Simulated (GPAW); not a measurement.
## Ballistic transport through benzoquinonedithiol between two Cu chains, from relaxation to T(E)

Aim: the conductance of benzoquinonedithiol between two Cu chains after relaxation, and whether geometry, basis or functional moves it most.

Method: GPAW LCAO, PAW setups; relaxation of the junction within the symmetry of its start, lead ends held, in the first sound run; inputs show where later runs differ, in GPAW 26.7.0.

### 1. The starting structure

The cell holds 24 atoms: 12 Cu, 2 S, 2 H, 6 C and 2 O. Its edges and angles: a = 11.830 Å, b = 9.000 Å, c = 34.577 Å, α = 90.0°, β = 90.0°, γ = 90.0°. Regions: left lead, 6 atoms (6 Cu); channel, 12 atoms (2 S, 2 H, 6 C and 2 O); right lead, 6 atoms (6 Cu). Vacuum lies along a and b. The structure is stacked along c, and the current runs across the ab planes.

### 2. Relaxing the atoms

Transmission follows bond lengths closely, so the atoms between the held lead ends are relaxed first, within whatever symmetry the start has.

run.py

```python
import json
from ase import Atoms
from ase.constraints import FixAtoms
from ase.optimize import BFGS
from gpaw import GPAW, FermiDirac

device = Atoms(
    ['Cu', 'Cu', 'Cu', 'Cu', 'Cu', 'Cu', 'S', 'H', 'C', 'C', 'C', 'O', 'O', 'C', 'C', 'C', 'H', 'S', 'Cu', 'Cu', 'Cu', 'Cu', 'Cu', 'Cu'],
    positions=[
        [5.91499, 4.50000, 1.15000],
        [5.91499, 4.50000, 3.45000],
        [5.91499, 4.50000, 5.75000],
        [5.91499, 4.50000, 8.05000],
        [5.91499, 4.50000, 10.35000],
        [5.91499, 4.50000, 12.65000],
        [4.48061, 4.49999, 14.46071],
        [7.28671, 4.49999, 15.18985],
        [5.30882, 4.49999, 15.98268],
        [6.64272, 4.49999, 16.06216],
        [4.47545, 4.49999, 17.22062],
        [3.25000, 4.49999, 17.22123],
        [8.57998, 4.49999, 17.35593],
        [7.35454, 4.49999, 17.35655],
        [5.18727, 4.49999, 18.51501],
        [6.52117, 4.50000, 18.59449],
        [4.54328, 4.50000, 19.38732],
        [7.34937, 4.50000, 20.11646],
        [5.91499, 4.50000, 21.92717],
        [5.91499, 4.50000, 24.22717],
        [5.91499, 4.50000, 26.52717],
        [5.91499, 4.50000, 28.82717],
        [5.91499, 4.50000, 31.12717],
        [5.91499, 4.50000, 33.42717]],
    cell=[[11.82998, 0.0, 0.0], [0.0, 9.0, 0.0], [0.0, 0.0, 34.57717]],
    pbc=True)

device.set_constraint(FixAtoms([0, 1, 2, 3, 4, 19, 20, 21, 22, 23]))
device.calc = GPAW(mode='lcao', basis='dzp', xc='PBE', h=0.18,
                   kpts={'size': (1, 1, 3), 'gamma': True},
                   symmetry={'tolerance': 1e-3, 'extra_ids': [1, 1, 1, 1, 1, 0, 0, 0, 0, 0, 0, 0, 0, 0, 0, 0, 0, 0, 0, 1, 1, 1, 1, 1]},
                   occupations=FermiDirac(0.1), maxiter=250,
                   mixer=dict(beta=0.1, nmaxold=8, weight=100.0),
                   convergence=dict(density=0.0001), txt='relax.txt')
path = []
opt = BFGS(device, maxstep=0.15)
opt.attach(lambda: path.append((device.get_potential_energy(), device.positions.tolist(), device.get_forces().tolist())))
relaxed = bool(opt.run(fmax=0.05, steps=50))
json.dump(dict(relaxed=relaxed, path=path, positions=device.positions.tolist(), moments=device.get_magnetic_moments().tolist(),
               forces=device.get_forces(apply_constraint=False).tolist()), open('result.json', 'w'))
```

Command:

```console
$ OMP_NUM_THREADS=1 OPENBLAS_NUM_THREADS=1 python run.py
```

What it wrote:

```text
Step          Energy          fmax
BFGS:    0      -92.233230        2.231640
BFGS:    1      -92.426626        1.832174
BFGS:    2      -92.536739        0.825853
BFGS:    3      -92.647316        0.526884
BFGS:    4      -92.661831        0.352806
BFGS:    5      -92.670649        0.314890
BFGS:    6      -92.686672        0.418503
BFGS:    7      -92.705490        0.631164
BFGS:    8      -92.715904        0.349913
BFGS:    9      -92.722110        0.127838
BFGS:   10      -92.725015        0.162390
BFGS:   11      -92.729541        0.217355
BFGS:   12      -92.733079        0.215011
BFGS:   13      -92.735745        0.146952
BFGS:   14      -92.738583        0.116851
BFGS:   15      -92.739234        0.095593
BFGS:   16      -92.739469        0.149387
BFGS:   17      -92.740951        0.060264
BFGS:   18      -92.741380        0.058745
BFGS:   19      -92.741746        0.050810
BFGS:   20      -92.742046        0.100556
BFGS:   21      -92.632497        0.780041
BFGS:   22      -92.741946        0.046478
```

The job ended after 16 min (1 thread of Arm Neoverse V1, shared host; peak memory 1.7 GiB).

This run has no spin polarisation, although Cu can carry a moment.

Relaxation path (22 of 23):

| step | energy less that of the first step (eV) | largest force (eV/Å) |
| --- | --- | --- |
| 1 | 0.0000 | 2.2316 |
| 2 | -0.1912 | 1.8322 |
| 3 | -0.3058 | 0.8259 |
| 4 | -0.4220 | 0.5269 |
| 5 | -0.4376 | 0.3528 |
| 6 | -0.4467 | 0.3149 |
| 7 | -0.4627 | 0.4185 |
| 8 | -0.4816 | 0.6312 |
| 9 | -0.4919 | 0.3499 |
| 10 | -0.4978 | 0.1278 |
| 11 | -0.5005 | 0.1624 |
| 13 | -0.5068 | 0.2150 |
| 14 | -0.5091 | 0.1470 |
| 15 | -0.5115 | 0.1169 |
| 16 | -0.5121 | 0.0956 |
| 17 | -0.5114 | 0.1494 |
| 18 | -0.5131 | 0.0603 |
| 19 | -0.5136 | 0.0587 |
| 20 | -0.5138 | 0.0508 |
| 21 | -0.5140 | 0.1006 |
| 22 | -0.4003 | 0.7800 |
| 23 | -0.5134 | 0.0465 |

The atoms that moved most (Å):

| atom | dx | dy | dz | length |
| --- | --- | --- | --- | --- |
| Cu6 | -0.149 | 0.000 | 0.086 | 0.172 |
| Cu19 | 0.149 | 0.000 | -0.086 | 0.172 |
| O12 | -0.037 | 0.000 | -0.144 | 0.149 |
| O13 | 0.037 | 0.000 | 0.144 | 0.149 |
| H8 | 0.115 | 0.000 | 0.029 | 0.119 |
| H17 | -0.115 | 0.000 | -0.029 | 0.119 |
| C10 | 0.073 | 0.000 | 0.027 | 0.078 |
| C15 | -0.073 | 0.000 | -0.027 | 0.078 |

The relaxation lowered the energy of the cell by 0.513 eV (energies extrapolated to zero smearing; the optimiser's log prints free energies). The largest force left on a free atom is 0.046 eV/Å.

### 3. GPAW, dzp

The script solves lead and junction separately, takes H and S in the orbital basis, and joins semi-infinite leads through their self-energies; the dzp basis is the working standard.

This step: GPAW LCAO, PAW setups; Landauer transmission from Green's functions with principal layers (ASE), zero bias (GPAW 26.7.0).

run.py

```python
import json
import numpy as np
from ase import Atoms
from ase.transport.calculators import TransportCalculator
from gpaw import GPAW, FermiDirac
from gpaw.lcao.tools import get_lcao_hamiltonian
from scipy.linalg import eigh

# The junction with lead layers at both ends, along the third cell vector
device = Atoms(
    ['Cu', 'Cu', 'Cu', 'Cu', 'Cu', 'Cu', 'S', 'H', 'C', 'C', 'C', 'O', 'O', 'C', 'C', 'C', 'H', 'S', 'Cu', 'Cu', 'Cu', 'Cu', 'Cu', 'Cu'],
    positions=[
        [5.91499, 4.50000, 1.15000],
        [5.91499, 4.50000, 3.45000],
        [5.91499, 4.50000, 5.75000],
        [5.91499, 4.50000, 8.05000],
        [5.91499, 4.50000, 10.35000],
        [5.76624, 4.50000, 12.73612],
        [4.43149, 4.49999, 14.44695],
        [7.40183, 4.49999, 15.21843],
        [5.34163, 4.49999, 15.92915],
        [6.71573, 4.49999, 16.08930],
        [4.45689, 4.49999, 17.17381],
        [3.21322, 4.49999, 17.07681],
        [8.61676, 4.49999, 17.50035],
        [7.37310, 4.49999, 17.40336],
        [5.11426, 4.49999, 18.48787],
        [6.48836, 4.50000, 18.64802],
        [4.42816, 4.50000, 19.35874],
        [7.39849, 4.50000, 20.13022],
        [6.06374, 4.50000, 21.84105],
        [5.91499, 4.50000, 24.22717],
        [5.91499, 4.50000, 26.52717],
        [5.91499, 4.50000, 28.82717],
        [5.91499, 4.50000, 31.12717],
        [5.91499, 4.50000, 33.42717]],
    cell=[[11.82998, 0.0, 0.0], [0.0, 9.0, 0.0], [0.0, 0.0, 34.57717]],
    pbc=True)

# One principal layer of the lead: the first 3 atoms of the device
lead = Atoms(
    ['Cu', 'Cu', 'Cu'],
    positions=[
        [5.91499, 4.50000, 1.15000],
        [5.91499, 4.50000, 3.45000],
        [5.91499, 4.50000, 5.75000]],
    cell=[[11.82998, 0.0, 0.0], [0.0, 9.0, 0.0], [0.0, 0.0, 6.9]],
    pbc=True)

settings = dict(mode='lcao', basis='dzp', xc='PBE', h=0.18,
                occupations=FermiDirac(0.1), maxiter=250,
                mixer=dict(beta=0.1, nmaxold=8, weight=100.0),
                convergence=dict(density=0.0001))
energies = np.arange(-2, 2 + 1e-9, 0.025)
eta = 0.0001
n1, n2 = 1, 1
# k and -k transmit alike, so half of the mesh across the current serves
mesh = [(i, j) for i in range(n1) for j in range(n2) if (i, j) <= (-i % n1, -j % n2)]
weights = np.array([1 if (i, j) == (-i % n1, -j % n2) else 2 for i, j in mesh]) / (n1 * n2)

# [... helper functions left out ...]
fermi_lead = ground_state(lead, (1, 1, 16), 'lead.txt')
fermi_device = ground_state(device, (1, 1, 3), 'device.txt')
# [... loop over the mesh left out, but for ...]
        # Shift the lead onto the potential of the device's first layer
        shift = ((H[:, 0, 0] - H0[:, 0, 0]) / S0[0, 0]).real.mean()
# [...]
kT = 8.617333e-5 * 300
bias = [0.1, 0.2, 0.5, 1.0, 1.5, 2.0]
# [... integrals and printing left out ...]
```

What it wrote:

```text
basis functions: device 320, principal layer 45
Fermi level: lead -3.8707 eV, device -4.0138 eV; lead shifted by 0.0018 eV
largest coupling past the next layer 4.59e-05 eV, largest misfit of the first layer 0.037 eV
  E-E_F (eV)   T (one spin)  [channel counts left out]
    -2.000    1.0287e-03
    -1.975    1.0385e-03
    -1.950    1.0782e-03
    -1.925    1.1549e-03
    -1.900    1.2801e-03
    -1.875    1.4718e-03
    -1.850    1.7593e-03
    -1.825    2.1905e-03
    -1.800    2.8476e-03
    -1.775    3.8821e-03
    -1.750    5.6361e-03
    -1.725    1.9352e-01
    -1.700    8.6470e-01
    -1.675    9.7026e-01
    -1.650    8.3480e-01
    -1.625    5.3977e-01
[...]
1.825    1.4408e-03
     1.850    1.4652e-03
     1.875    1.4894e-03
     1.900    1.5135e-03
     1.925    1.5374e-03
     1.950    1.5611e-03
     1.975    1.5847e-03
     2.000    1.6080e-03
conductance at 300 K: 0.0013552 G0 a cell; thermopower 406.9 uV/K
current from the zero-bias T(E) at 0.1 V: 0.015518 uA
current from the zero-bias T(E) at 0.2 V: 0.084915 uA
current from the zero-bias T(E) at 0.5 V: 2.7522 uA
current from the zero-bias T(E) at 1.0 V: 20.111 uA
current from the zero-bias T(E) at 1.5 V: 29.206 uA
current from the zero-bias T(E) at 2.0 V: 32.438 uA
```

The job ended after 2 min (1 thread; peak memory 1.8 GiB).

This step gave:

* conductance: 0.001355 G₀
* largest coupling past the next principal layer: 4.59e-5 eV
* largest misfit of the first principal layer: 0.03694 eV
* shift that aligns the lead: 0.001818 eV
* basis functions of the junction: 320
* basis functions of a principal layer: 45
* transmission at the Fermi level (one spin): 4.40e-4

One spin. Transmission, zone mean against energy, zero at the Fermi level:

energy (eV), log10 transmission, zone mean and a bar from the least value:
```
   -2.000       -3.0 ###############
   -1.800       -2.5 #################
   -1.675        0.0 #############################
   -1.600       -0.5 ###########################
   -1.400       -1.0 ########################
   -1.200        0.0 #############################
   -1.050       -0.4 ###########################
   -1.000       -0.5 ##########################
   -0.800       -1.0 ########################
   -0.600       -0.4 ###########################
   -0.450        0.2 ##############################
   -0.400        0.0 #############################
   -0.200       -0.5 ###########################
    0.000       -3.4 #############
    0.200       -6.1 
    0.400       -4.0 ##########
    0.600       -3.6 ############
    0.800       -3.3 #############
    1.000       -3.2 ##############
    1.200       -3.1 ##############
    1.400       -3.0 ###############
    1.600       -2.9 ###############
    1.800       -2.8 ###############
    2.000       -2.8 ################
```

Not self-consistent under bias; the bias window is split evenly. Current through one cell, from the zero-bias transmission against bias:

| bias (V) | current through one cell, from the zero-bias transmission (μA) |
| --- | --- |
| 0.100 | 0.0155 |
| 0.200 | 0.0849 |
| 0.500 | 2.75 |
| 1.000 | 20.1 |
| 1.500 | 29.2 |
| 2.000 | 32.4 |

The transmission of the three most open eigenchannels by energy, zero at the Fermi level:

| energy (eV) | channel 1 | channel 2 | channel 3 |
| --- | --- | --- | --- |
| -2.000 | 0.00103 | 0 | 0 |
| -1.800 | 0.00285 | 0 | 0 |
| -1.600 | 0.314 | 0.0144 | 3.6e-4 |
| -1.400 | 0.0802 | 0.0205 | 0.00181 |
| -1.200 | 0.915 | 0.0654 | 0.00333 |
| -1.000 | 0.290 | 0.00300 | 0.00147 |
| -0.800 | 0.0591 | 0.0475 | 3.0e-4 |
| -0.600 | 0.346 | 0.0560 | 0.0139 |
| -0.400 | 0.795 | 0.244 | 0.00698 |
| -0.200 | 0.345 | 0.00688 | 2.3e-4 |
| 0.000 | 4.4e-4 | 0 | 0 |
| 0.200 | 8.5e-7 | 0 | 0 |
| 0.400 | 9.8e-5 | 0 | 0 |
| 0.600 | 2.7e-4 | 0 | 0 |
| 0.800 | 4.5e-4 | 0 | 0 |
| 1.000 | 6.3e-4 | 0 | 0 |
| 1.200 | 8.2e-4 | 0 | 0 |
| 1.400 | 0.00102 | 0 | 0 |
| 1.600 | 0.00122 | 0 | 0 |
| 1.800 | 0.00142 | 0 | 0 |
| 2.000 | 0.00161 | 0 | 0 |

Couplings past the next layer reach 4.6e-5 eV, small enough to drop; the matrix elements of the cell's first layer differ from the bulk lead's by up to 0.037 eV. That layer keeps its own values in the calculation, and only beyond it is the lead taken as perfect. The Fermi levels of lead and junction count from different zeros of potential, one for each periodic cell; with both set to zero, the small remaining shift is what aligns them. By hand: G = 0.001355 × 77.48 μS = 0.105 μS, a resistance of 9523 kΩ; at 0.1 V a linear junction would pass 0.0105 μA, and the integral over the bias window gives 0.0155 μA.

### 4. Single-zeta polarised basis

The second zeta is dropped, the polarisation orbitals stay.

run.py, as its differences from that of step 3:

```diff
@@ -49,3 +49,3 @@
 
-settings = dict(mode='lcao', basis='dzp', xc='PBE', h=0.18,
+settings = dict(mode='lcao', basis='szp(dzp)', xc='PBE', h=0.18,
                 occupations=FermiDirac(0.1), maxiter=250,
```

What it wrote:

```text
basis functions: device 206, principal layer 27
Fermi level: lead -3.9132 eV, device -4.2170 eV; lead shifted by 0.0053 eV
largest coupling past the next layer 4.61e-05 eV, largest misfit of the first layer 0.039 eV
  E-E_F (eV)   T (one spin)  channels
    -2.000    3.9742e-03    1.0000
    -1.975    3.8660e-03    1.0000
    -1.950    3.8283e-03    1.0000
    -1.925    3.8692e-03    1.0000
    -1.900    4.0024e-03    1.0000
    -1.875    4.2500e-03    1.0000
    -1.850    4.6466e-03    1.0000
    -1.825    5.2462e-03    1.0000
    -1.800    6.1343e-03    1.0000
    -1.775    7.4524e-03    1.0000
    -1.750    9.4804e-03    1.0000
    -1.725    9.2942e-01    3.0000
    -1.700    8.3246e-01    3.0000
    -1.675    5.1419e-01    3.0000
    -1.650    2.3548e-01    3.0000
    -1.625    1.2688e-01    3.0000
[...]
1.825    8.7531e-04    1.0000
     1.850    8.9597e-04    1.0000
     1.875    9.1665e-04    1.0000
     1.900    9.3733e-04    1.0000
     1.925    9.5801e-04    1.0000
     1.950    9.7869e-04    1.0000
     1.975    9.9935e-04    1.0000
     2.000    1.0200e-03    1.0000
conductance at 300 K: 0.0060944 G0 a cell; thermopower 419.5 uV/K
current from the zero-bias T(E) at 0.1 V: 0.075401 uA
current from the zero-bias T(E) at 0.2 V: 0.42219 uA
current from the zero-bias T(E) at 0.5 V: 5.9424 uA
current from the zero-bias T(E) at 1.0 V: 25.109 uA
current from the zero-bias T(E) at 1.5 V: 33.581 uA
current from the zero-bias T(E) at 2.0 V: 37.839 uA
```

The job ended after 96 s (1 thread; peak memory 1.8 GiB).

Numbers from this step:

```
conductance                                             : 0.006094 G₀
largest coupling past the next principal layer          : 4.61e-5 eV
largest misfit of the first principal layer             : 0.03949 eV
shift that aligns the lead                              : 0.005280 eV
basis functions of the junction                         : 206
basis functions of a principal layer                    : 27
transmission at the Fermi level (one spin)              : 9.33e-4
open channels of the lead at the Fermi level (one spin) : 1
```

One spin. Table of transmission, zone mean by energy, zero at the Fermi level:

| energy (eV) | transmission, zone mean |
| --- | --- |
| -2.000 | 0.00397 |
| -1.900 | 0.00400 |
| -1.800 | 0.00613 |
| -1.725 | 0.929 |
| -1.700 | 0.832 |
| -1.600 | 0.0853 |
| -1.500 | 0.0508 |
| -1.400 | 0.0510 |
| -1.300 | 0.0839 |
| -1.200 | 0.893 |
| -1.100 | 0.0448 |
| -1.025 | 0.484 |
| -1.000 | 0.442 |
| -0.900 | 0.216 |
| -0.800 | 0.115 |
| -0.700 | 0.135 |
| -0.625 | 0.929 |
| -0.600 | 0.393 |
| -0.500 | 0.932 |
| -0.450 | 1.87 |
| -0.400 | 1.15 |
| -0.300 | 0.644 |
| -0.200 | 0.619 |
| -0.100 | 0.00260 |
| 0.000 | 9.3e-4 |
| 0.100 | 3.9e-4 |
| 0.200 | 1.4e-4 |
| 0.300 | 3.3e-5 |
| 0.400 | 8.7e-7 |
| 0.500 | 8.8e-6 |
| 0.600 | 3.9e-5 |
| 0.700 | 8.2e-5 |
| 0.800 | 1.3e-4 |
| 0.900 | 1.9e-4 |
| 1.000 | 2.5e-4 |
| 1.100 | 3.2e-4 |
| 1.200 | 3.9e-4 |
| 1.300 | 4.6e-4 |
| 1.400 | 5.3e-4 |
| 1.500 | 6.1e-4 |
| 1.600 | 6.9e-4 |
| 1.700 | 7.7e-4 |
| 1.800 | 8.5e-4 |
| 1.900 | 9.4e-4 |
| 2.000 | 0.00102 |

Crossings of the lead's bands, unfolded to its shortest repeat. The open channels, zone mean by energy, zero at the Fermi level:

energy (eV), open channels, zone mean and a bar from the least value:
```
   -2.000       1.00 
   -1.900       1.00 
   -1.800       1.00 
   -1.700       3.00 ############
   -1.600       3.00 ############
   -1.500       3.00 ############
   -1.400       3.00 ############
   -1.300       3.00 ############
   -1.200       4.00 ##################
   -1.100       4.00 ##################
   -1.000       4.00 ##################
   -0.900       4.00 ##################
   -0.800       4.00 ##################
   -0.700       6.00 ##############################
   -0.600       6.00 ##############################
   -0.500       6.00 ##############################
   -0.400       4.00 ##################
   -0.300       4.00 ##################
   -0.200       3.00 ############
   -0.100       1.00 
    0.000       1.00 
    0.100       1.00 
    0.200       1.00 
    0.300       1.00 
    0.400       1.00 
    0.500       1.00 
    0.600       1.00 
    0.700       1.00 
    0.800       1.00 
    0.900       1.00 
    1.000       1.00 
    1.100       1.00 
    1.200       1.00 
    1.300       1.00 
    1.400       1.00 
    1.500       1.00 
    1.600       1.00 
    1.700       1.00 
    1.800       1.00 
    1.900       1.00 
    2.000       1.00
```

Not self-consistent under bias; the bias window is split evenly. Current through one cell, from the zero-bias transmission against bias:

| bias (V) | current through one cell, from the zero-bias transmission (μA) |
| --- | --- |
| 0.100 | 0.0754 |
| 0.200 | 0.422 |
| 0.500 | 5.94 |
| 1.000 | 25.1 |
| 1.500 | 33.6 |
| 2.000 | 37.8 |

Transmission of the three most open eigenchannels against energy, zero at the Fermi level:

| energy (eV) | channel 1 | channel 2 | channel 3 |
| --- | --- | --- | --- |
| -2.000 | 0.00397 | 0 | 0 |
| -1.900 | 0.00400 | 0 | 0 |
| -1.800 | 0.00613 | 0 | 0 |
| -1.700 | 0.821 | 0.0111 | 1.7e-4 |
| -1.600 | 0.0711 | 0.0137 | 5.3e-4 |
| -1.500 | 0.0371 | 0.0124 | 0.00130 |
| -1.400 | 0.0324 | 0.0164 | 0.00221 |
| -1.300 | 0.0512 | 0.0302 | 0.00256 |
| -1.200 | 0.855 | 0.0360 | 0.00236 |
| -1.100 | 0.0425 | 0.00169 | 6.3e-4 |
| -1.000 | 0.438 | 0.00213 | 0.00154 |
| -0.900 | 0.207 | 0.00847 | 0.00119 |
| -0.800 | 0.0863 | 0.0277 | 8.7e-4 |
| -0.700 | 0.0820 | 0.0527 | 1.7e-4 |
| -0.600 | 0.285 | 0.0792 | 0.0291 |
| -0.500 | 0.700 | 0.225 | 0.00713 |
| -0.400 | 0.888 | 0.252 | 0.00599 |
| -0.300 | 0.621 | 0.0168 | 0.00643 |
| -0.200 | 0.612 | 0.00621 | 3.7e-4 |
| -0.100 | 0.00260 | 1.9e-6 | 9.8e-11 |
| 0.000 | 9.3e-4 | 0 | 0 |
| 0.100 | 3.9e-4 | 0 | 0 |
| 0.200 | 1.4e-4 | 0 | 0 |
| 0.300 | 3.3e-5 | 0 | 0 |
| 0.400 | 8.7e-7 | 0 | 0 |
| 0.500 | 8.8e-6 | 0 | 0 |
| 0.600 | 3.9e-5 | 0 | 0 |
| 0.700 | 8.2e-5 | 0 | 0 |
| 0.800 | 1.3e-4 | 0 | 0 |
| 0.900 | 1.9e-4 | 0 | 0 |
| 1.000 | 2.5e-4 | 0 | 0 |
| 1.100 | 3.2e-4 | 0 | 0 |
| 1.200 | 3.9e-4 | 0 | 0 |
| 1.300 | 4.6e-4 | 0 | 0 |
| 1.400 | 5.3e-4 | 0 | 0 |
| 1.500 | 6.1e-4 | 0 | 0 |
| 1.600 | 6.9e-4 | 0 | 0 |
| 1.700 | 7.7e-4 | 0 | 0 |
| 1.800 | 8.5e-4 | 0 | 0 |
| 1.900 | 9.4e-4 | 0 | 0 |
| 2.000 | 0.00102 | 0 | 0 |

The conductance, 0.00609 G₀, lies 350 % above that of the dzp run.

(Continued in part 2 of 2.)

[Logs are printed without paths, hosts, clocks, repeated set-up lines and the standing remarks that a program may print on its own settings, such as how far it seeks lower states.]

[Hosts, paths, dates, database ids (printed as entryN), source tags and the programs' standing remarks are cut or masked in the printed files.]
